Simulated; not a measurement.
# Structural relaxation of random alloy of the zinc-blende GaAs-GaSb line, x = 0.75 (64 atoms), part 2 of 3

How does random alloy of the zinc-blende GaAs-GaSb line, x = 0.75 (64 atoms) relax, and what do bonds, charges and levels look like afterwards?

Kohn-Sham DFT, PBE, PAW (set soft_2), plane waves.

The cell: 32 Ga, 8 As and 24 Sb. The host structure and its lattice constant were typed by rule, without a check against the phase diagram. The levels lack spin–orbit coupling.

So far. Step 3 (Cell and atoms relaxed): The relaxation changed the energy by -31.4 meV/atom, and atoms moved by 0.10 Å r.m.s., 0.19 Å at most.

## Step 4: Local order after relaxation

Bonds before and after, by the cutoffs listed below:

| pair | bonds before | bonds after | mean before (Å) | mean after (Å) | spread before (Å) | spread after (Å) |
| --- | --- | --- | --- | --- | --- | --- |
| Ga-Sb | 96 | 96 | 2.639 | 2.681 | 0.028 | 0.014 |
| Ga-As | 32 | 32 | 2.641 | 2.531 | 0.023 | 0.020 |

Density 5.26 g/cm³, 28.38 Å³ an atom.

g(r), total and by pair (bins of 0.2 Å):

| r (Å) | total | Ga-Ga | Ga-Sb | Ga-As | Sb-Sb | Sb-As | As-As |
| --- | --- | --- | --- | --- | --- | --- | --- |
| 2.50 | 1.76 | 0.00 | 0.00 | 14.10 | 0.00 | 0.00 | 0.00 |
| 2.70 | 4.71 | 0.00 | 12.58 | 0.00 | 0.00 | 0.00 | 0.00 |
| 2.90 | 0.00 | 0.00 | 0.00 | 0.00 | 0.00 | 0.00 | 0.00 |
| 3.10 | 0.00 | 0.00 | 0.00 | 0.00 | 0.00 | 0.00 | 0.00 |
| 3.30 | 0.00 | 0.00 | 0.00 | 0.00 | 0.00 | 0.00 | 0.00 |
| 3.50 | 0.00 | 0.00 | 0.00 | 0.00 | 0.00 | 0.00 | 0.00 |
| 3.70 | 0.00 | 0.00 | 0.00 | 0.00 | 0.00 | 0.00 | 0.00 |
| 3.90 | 0.00 | 0.00 | 0.00 | 0.00 | 0.00 | 0.00 | 0.00 |
| 4.10 | 0.84 | 3.26 | 0.00 | 0.00 | 0.00 | 0.22 | 0.00 |
| 4.30 | 5.16 | 6.71 | 0.00 | 0.00 | 13.15 | 15.25 | 12.45 |
| 4.50 | 1.29 | 4.60 | 0.00 | 0.00 | 1.02 | 0.00 | 0.00 |
| 4.70 | 0.00 | 0.00 | 0.00 | 0.00 | 0.00 | 0.00 | 0.00 |
| 4.90 | 1.77 | 0.00 | 3.72 | 3.00 | 0.00 | 0.00 | 0.00 |
| 5.10 | 3.11 | 0.00 | 6.13 | 6.43 | 0.00 | 0.00 | 0.00 |
| 5.30 | 0.43 | 0.00 | 0.76 | 1.14 | 0.00 | 0.00 | 0.00 |
| 5.50 | 0.00 | 0.00 | 0.00 | 0.00 | 0.00 | 0.00 | 0.00 |
| 5.70 | 0.00 | 0.00 | 0.00 | 0.00 | 0.00 | 0.00 | 0.00 |
| 5.90 | 0.19 | 0.48 | 0.00 | 0.00 | 0.14 | 0.53 | 0.00 |
| 6.10 | 1.45 | 2.70 | 0.00 | 0.00 | 3.38 | 2.63 | 3.65 |
| 6.30 | 0.18 | 0.47 | 0.00 | 0.00 | 0.13 | 0.49 | 0.00 |
| 6.50 | 0.75 | 0.00 | 1.53 | 1.41 | 0.00 | 0.00 | 0.00 |
| 6.70 | 2.26 | 0.00 | 4.45 | 4.76 | 0.00 | 0.00 | 0.00 |
| 6.90 | 0.05 | 0.00 | 0.14 | 0.00 | 0.00 | 0.00 | 0.00 |
| 7.10 | 0.00 | 0.00 | 0.00 | 0.00 | 0.00 | 0.00 | 0.00 |
| 7.30 | 0.86 | 2.62 | 0.00 | 0.00 | 0.79 | 0.90 | 0.41 |
| 7.50 | 3.68 | 5.83 | 0.00 | 0.00 | 9.01 | 8.53 | 10.08 |
| 7.70 | 0.51 | 1.25 | 0.41 | 0.33 | 0.00 | 0.00 | 0.00 |
| 7.90 | 2.02 | 0.00 | 4.00 | 4.12 | 0.00 | 0.00 | 0.00 |

Bonds by pair of elements; cutoffs follow the first minimum of g(r), held within bounds set by covalent radii, and pairs that aren't listed don't count as bonded:

| pair A-B | cutoff (Å) | bonds | mean length (Å) | spread (Å) | shortest (Å) | B about A | A about B |
| --- | --- | --- | --- | --- | --- | --- | --- |
| Ga-Sb | 3.12 | 96 | 2.68 | 0.014 | 2.65 | 3 | 4 |
| Ga-As | 2.98 | 32 | 2.53 | 0.02 | 2.50 | 1 | 4 |

How many atoms have how many bonded neighbours:

| element | mean | 4 |
| --- | --- | --- |
| As | 4 | 8 |
| Ga | 4 | 32 |
| Sb | 4 | 24 |

Bond angles (no mean is given where the spread exceeds 20°):

| angle | count | mean (°) | spread (°) |
| --- | --- | --- | --- |
| Ga-Sb-Ga | 144 | 110 | 1.8 |
| Sb-Ga-Sb | 106 | 108 | 1.8 |
| As-Ga-Sb | 76 | 111 | 1.9 |
| Ga-As-Ga | 48 | 110 | 1.8 |
| As-Ga-As | 10 | 113 | 1.5 |

Rings of the network by King's shortest-path rule, up to 12 atoms, one path for each pair of neighbours; H, halogens, alkali and alkaline-earth atoms are left out, and the last column divides by all other atoms, bonded or not:

| ring size (atoms) | rings | per network atom |
| --- | --- | --- |
| 6 | 126 | 1.97 |

Counting bonds as in the table, all As atoms have 4, all Ga atoms have 4 and all Sb atoms have 4 bonded neighbours. The Ga-Sb-Ga angle averages 110° with a spread of 1.8°. All rings counted have 6 atoms.

## Step 5: Single point at the relaxed geometry

One more single point at the end of the walk gives the fuller output and checks the residual forces.

input.yaml

```yaml
crystal:
  lattice:
    - [12.20346, -0.0003, -0.00041]
    - [-0.0003, 12.20124, -0.00053]
    - [-0.00041, -0.00053, 12.19661]
  atoms:
    - { symbol: Ga, position: [0.00754, 0.0055, 0.00772] }
    - { symbol: As, position: [0.12956, 0.1247, 0.1254] }
    - { symbol: Ga, position: [0.00617, 0.2429, 0.24292] }
    - { symbol: Sb, position: [0.12773, 0.37089, 0.37302] }
    [... 54 atom lines left out ...]
    - { symbol: Ga, position: [0.49173, 0.74385, 0.75675] }
    - { symbol: Sb, position: [0.62059, 0.87393, 0.8774] }
    - { symbol: Ga, position: [0.74893, 0.49874, 0.74985] }
    - { symbol: Sb, position: [0.87256, 0.62545, 0.87736] }
    - { symbol: Ga, position: [0.74395, 0.75747, 0.49428] }
    - { symbol: Sb, position: [0.87704, 0.87724, 0.62138] }
kpoints:
  mp_grid: { grid: [2, 2, 2] }
hamiltonian:
  xc: pbe
scf:
  occupations: { method: fermi_dirac, width: 0.1 }
output:
  forces: true
  stress: true
  populations: true
  dos:
    method: { smearing: { sigma: 0.08 } }
    de: 0.05
    projected: { site_lists: { As: [As], Ga: [Ga], Sb: [Sb] } }
  eigenvalues: true
  write_density: true
  write_potential: true
  volumetric_format: npy
```

Command:

```sh
> dft run input.yaml --threads 6 --pin off --max-ram 76800MiB --backend cuda --events-out ev --progress --plain --runs-dir out
```

Numbers of over 12 decimals in the logs are rounded to 6 here.

Log:

```text
[...]
GPU FFT provider: cuFFT
GPU libraries: cuBLAS 13.8.2, cuFFT 12.4.0, cuSOLVER 12.3.4
Crystal: 64 atoms, lattice volume = 1816.043 Å³
Basis set: ecut = 420 eV, 35513 PW (Γ), exchange–correlation on 180×180×180 points (8 copies of the dense FFT grid, shifted against one another)
Bands: 538, of which v1, the nominal top of the filled ones, is band 448 counted from 1 (447 counted from 0)
Symmetry: 1 space group operations
[...]
k-points: 8
[...]
GPU buffer pool allocated for 729000 grid points (all kernels)
[...]
SCF iter   1: F=—  HF=-315546.000370 eV  |F-HF|=—  |Δ(HF+E_count)|=         —  Δρ=1.51e-3  dr2=9.51e-2  ethr=1.77e-3  ⟨swp⟩=6.0  Hψ=15839  notcnv=0  defer=18
[...]
SCF iter   8: F=-315545.954440 eV  HF=-315545.954440 eV  |F-HF|=3.38e-9  |Δ(HF+E_count)|=   5.39e-7  Δρ=1.72e-6  dr2=7.74e-8  ethr=1.12e-11  ⟨swp⟩=13.1  Hψ=34989  notcnv=0
SCF 1 converged in 8 iterations: F = -315545.954440 eV  dr2 = 7.74e-8
[...]
SCF converged after 8 iterations
Free energy (F): -315545.954440 eV
[...]
Internal energy: -315545.836019 eV  (E = F + TS)
E sigma→0 (E₀):  -315545.895229 eV
Entropy (-TS):   -0.118421 eV (-1.850 meV/atom)
Fermi energy:    7.332927 eV
[...]
--- Forces (eV/Å), atoms counted from 1 ---
  atom   1  Ga     0.00117814     0.00029479     0.00254742
  atom   2  As    -0.00141446     0.00071578    -0.00026240
  atom   3  Ga     0.00063095    -0.00181364    -0.00145590
  atom   4  Sb    -0.00017425     0.00022473    -0.00098715
  atom   5  Ga     0.00274685    -0.00302719     0.00196980
  atom   6  Sb    -0.00061977    -0.00085495     0.00078997
  atom   7  Ga    -0.00250728     0.00247301     0.00031058
  atom   8  As    -0.00023458     0.00070444    -0.00199472
  atom   9  Ga    -0.00208903     0.00003085     0.00143328
  atom  10  As    -0.00189536     0.00053114     0.00041048
  atom  11  Ga     0.00126956    -0.00075445    -0.00052191
  atom  12  Sb    -0.00031864    -0.00050927    -0.00154738
  atom  13  Ga     0.00284719    -0.00096660     0.00111871
  atom  14  As    -0.00113092    -0.00009635    -0.00083755
[...]
atom  63  Ga    -0.00009454    -0.00087779     0.00193229
  atom  64  Sb     0.00028833    -0.00145195    -0.00126564
  max |Σ_I F_I| component: 1.20e-5 eV/Å
--- Stress (GPa, compression-positive) ---
       -0.003195       0.000398      -0.000674
        0.000398      -0.003290      -0.000655
       -0.000674      -0.000655      -0.002720
  P = ⅓ Tr σ = -0.0031 GPa (-0.031 kbar)
--- Band table (eV; the first three rows and the last of 8) ---
[...]
--- Löwdin populations: 64 sites ---
  site symbol       q [e]
     0     Ga     13.1984
     1     As     14.9994
     2     Ga     13.2002
[...]
63     Sb     14.6750
  spilling = 0.001442 (of n_electrons = 896.000000)
```

The job ended after 12 s (1 × NVIDIA H100 80GB HBM3 with 6 threads of AMD EPYC 7R13 (Zen 3), shared host; peak memory 3.4 GiB).

That memory is the host's; the program planned up to 25.4 GiB on the GPU.

Read from the output:

* free energy: -315545.9544 eV
* free energy per atom: -4930.4055 eV/atom
* SCF cycles: 8
* pressure: -0.003068 GPa
* r.m.s. force component: 0.00124 eV/Å
* longest force: 0.00454 eV/Å
* Fermi energy: 7.333 eV
* levels partly filled by over 2 per cent: 12
* spilling of the projection: 0.001442

Löwdin charges by element (they lack the spilled electrons, 0.020 e an atom on average):

| element | coordination | atoms | mean charge (e) | spread | least | most |
| --- | --- | --- | --- | --- | --- | --- |
| As | all | 8 | 0.0027 | 0.0033 | -0.0031 | 0.0082 |
| Ga | all | 32 | -0.201 | 0.073 | -0.299 | -0.0181 |
| Sb | all | 24 | 0.321 | 0.0065 | 0.308 | 0.334 |

Charge against the make-up of the first shell:

| As neighbours of Ga | atoms | mean charge (e) |
| --- | --- | --- |
| 0 | 8 | -0.295 |
| 1 | 18 | -0.2 |
| 2 | 4 | -0.11 |
| 3 | 2 | -0.019 |

States in the cell by windows of 1 eV, zero at the Fermi level; the larger projections on atomic orbitals stand beside the total:

| from (eV) | to (eV) | total | Ga p | Sb p | Ga s | As p | Sb s |
| --- | --- | --- | --- | --- | --- | --- | --- |
| -10 | -9 | 32.7 | 7.3 | 0.8 | 4.0 | 0.3 | 19.1 |
| -9 | -8 | 2.6 | 0.7 | 0.0 | 0.0 | 0.0 | 1.8 |
| -8 | -7 | 0.0 | 0.0 | 0.0 | 0.0 | 0.0 | 0.0 |
| -7 | -6 | 30.9 | 2.1 | 8.2 | 15.3 | 3.6 | 1.2 |
| -6 | -5 | 18.8 | 2.0 | 5.1 | 7.4 | 1.9 | 1.9 |
| -5 | -4 | 9.3 | 0.9 | 2.3 | 3.2 | 1.1 | 1.3 |
| -4 | -3 | 28.9 | 10.4 | 10.3 | 1.5 | 5.6 | 0.7 |
| -3 | -2 | 50.1 | 17.9 | 21.3 | 1.5 | 8.2 | 0.7 |
| -2 | -1 | 42.6 | 13.8 | 22.1 | 0.7 | 5.3 | 0.3 |
| -1 | 0 | 11.6 | 2.9 | 6.8 | 0.2 | 1.5 | 0.1 |
| 0 | 1 | 4.8 | 1.1 | 1.0 | 1.5 | 0.3 | 0.5 |
| 1 | 2 | 38.1 | 9.5 | 9.9 | 8.8 | 3.3 | 2.9 |
| 2 | 3 | 39.5 | 14.6 | 8.7 | 5.9 | 2.4 | 3.5 |
| 3 | 4 | 42.8 | 23.0 | 8.5 | 2.0 | 2.4 | 1.3 |

Between -26 and -10 eV lie 349 more states.

The stored curve holds about 576 of the 896 electrons; the rest, give or take the few that broadening carries across the Fermi level, lie in deeper levels below its range.

The levels nearest the highest filled one (over half full), pooled over k-points and spins:

| level less the highest filled one (eV) | occupation |
| --- | --- |
| -0.192 | 1.88 |
| -0.180 | 1.86 |
| -0.172 | 1.85 |
| -0.0253 | 1.48 |
| -0.0187 | 1.46 |
| 0 | 1.38 |
| 0.282 | 0.233 |
| 0.364 | 0.11 |
| 0.374 | 0.1 |
| 0.470 | 0.039 |
| 0.471 | 0.039 |
| 0.613 | 0.01 |

Electrostatic potential energy in the ac plane at fractional y = 0.121, with atoms of As and Sb within 0.2 Å of it. With pseudopotentials it is smooth inside the atoms' cores, unlike the true potential.

Values in eV, 13 rows by 16 columns, each cell a mean:
```
  9  10  11  10   8   0  -1   7   9  10  10  10   8  -3  -7   4
  9  11  11  10   4   1   3   1  10  11  11  10   3 -18 -19  -6
  9  10  10   9   7   0  -1   7  10  10  10  10   7  -4  -8   4
  9   5   3   7   8  10  10  10   8   2   0   7   9  10  10  10
  6  -2   3   0  10  11  11  10   2 -18 -18  -3  10  11  11  10
  8  -2  -2   4  10  11  11  10   5 -11 -13   2  10  11  11  10
  9   9   9   9   9   7   6   9   9   9   8   9   9   7   6   8
  9  11  11  10   3 -15 -16   0  10  11  11  10   5 -14 -17  -2
  9  11  11  10   3 -16 -17  -1  10  11  11  10   5 -15 -17  -3
  9   9   9   9   9   5   5   9  10   9   9   9   9   6   5   8
  8  -2  -2   4  10  11  11  10   5 -11 -12   3  10  11  11  10
  6  -2   4   0  10  11  11  10   1 -18 -18  -2  10  11  11  10
  8   4   3   8   9  10  10   9   7   1   0   7  10  10  10   9
```
Columns run along a (12.2 Å; values clipped at the 3rd and 97th percentile), rows up along c (12.2 Å). Atoms in or near the plane, at fractional coordinates: As at (0.13, 0.13), Sb at (0.37, 0.37), As at (0.13, 0.63), As at (0.37, 0.88), Sb at (0.62, 0.12), Sb at (0.88, 0.37), Sb at (0.62, 0.62), Sb at (0.88, 0.88).

Valence density in the ac plane at fractional y = 0.121, with atoms of As and Sb within 0.2 Å of it. It is the smooth field of the valence electrons, not physical close to the nuclei.

Values in e/Å³, 13 rows by 16 columns, each cell a mean:
```
 0  0  0  0  0  1  1  0  0  0  0  0  0  1  1  0
 0  0  0  0  0  8 10  0  0  0  0  0  0  5 10  1
 0  0  0  0  0  1  1  0  0  0  0  0  0  1  1  0
 0  0  0  0  0  0  0  0  0  0  0  0  0  0  0  0
 0  5 11  1  0  0  0  0  0  5  7  0  0  0  0  0
 0  2  3  0  0  0  0  0  0  2  3  0  0  0  0  0
 0  0  0  0  0  0  0  0  0  0  0  0  0  0  0  0
 0  0  0  0  0  3  5  0  0  0  0  0  0  3  5  0
 0  0  0  0  0  4  5  0  0  0  0  0  0  3  6  1
 0  0  0  0  0  0  0  0  0  0  0  0  0  0  0  0
 0  1  3  0  0  0  0  0  0  2  2  0  0  0  0  0
 0  5 11  1  0  0  0  0  0  6  7  0  0  0  0  0
 0  0  0  0  0  0  0  0  0  0  0  0  0  0  0  0
```
Columns run along a (12.2 Å), rows up along c (12.2 Å). Atoms in or near the plane, at fractional coordinates: As at (0.13, 0.13), Sb at (0.37, 0.37), As at (0.13, 0.63), As at (0.37, 0.88), Sb at (0.62, 0.12), Sb at (0.88, 0.37), Sb at (0.62, 0.62), Sb at (0.88, 0.88).

Mean Löwdin charges: As +0.00, Ga -0.20, Sb +0.32 e. Charges this small depend on the projection, at times even in sign. The charge on Ga changes by +0.092 e for each As neighbour that takes the place of another kind, on average. Just under the Fermi level the largest share is Sb p (61 % of the projected weight), just over it Ga s (34 % of the projected weight).

The surroundings of As2, one of the 8 As atoms, nearest first, numbered as they follow in the input and with coordinates relative to it.

| atom | x | y | z | distance (Å) | bonds | Löwdin charge (e) |
| --- | --- | --- | --- | --- | --- | --- |
| As2 | 0.00 | 0.00 | 0.00 | 0.00 | 4 | 0.00 |
| Ga1 | -1.49 | -1.45 | -1.44 | 2.53 | 4 | -0.20 |
| Ga3 | -1.51 | 1.44 | 1.43 | 2.53 | 4 | -0.20 |
| Ga5 | 1.34 | -1.53 | 1.51 | 2.54 | 4 | -0.11 |
| Ga7 | 1.54 | 1.47 | -1.45 | 2.58 | 4 | -0.02 |
| As14 | 2.94 | 0.03 | -3.03 | 4.22 | 4 | 0.00 |
| Sb6 | 2.96 | -0.01 | 3.02 | 4.23 | 4 | 0.31 |
| Sb4 | -0.02 | 3.00 | 3.02 | 4.26 | 4 | 0.32 |

The column of bonds counts only the pairs Ga-Sb within 3.12 Å, Ga-As within 2.98 Å; other neighbours, such as metal atoms beside each other in a compound, aren't counted, and periodic images can show an atom twice.

[end of part 2 of 3]

[Logs are printed without paths, hosts, clocks, repeated set-up lines and the standing remarks that a program may print on its own settings, such as how far it seeks lower states.]

[Hosts, paths, dates, database ids (printed as entryN), source tags and the programs' standing remarks are cut or masked in the printed files.]
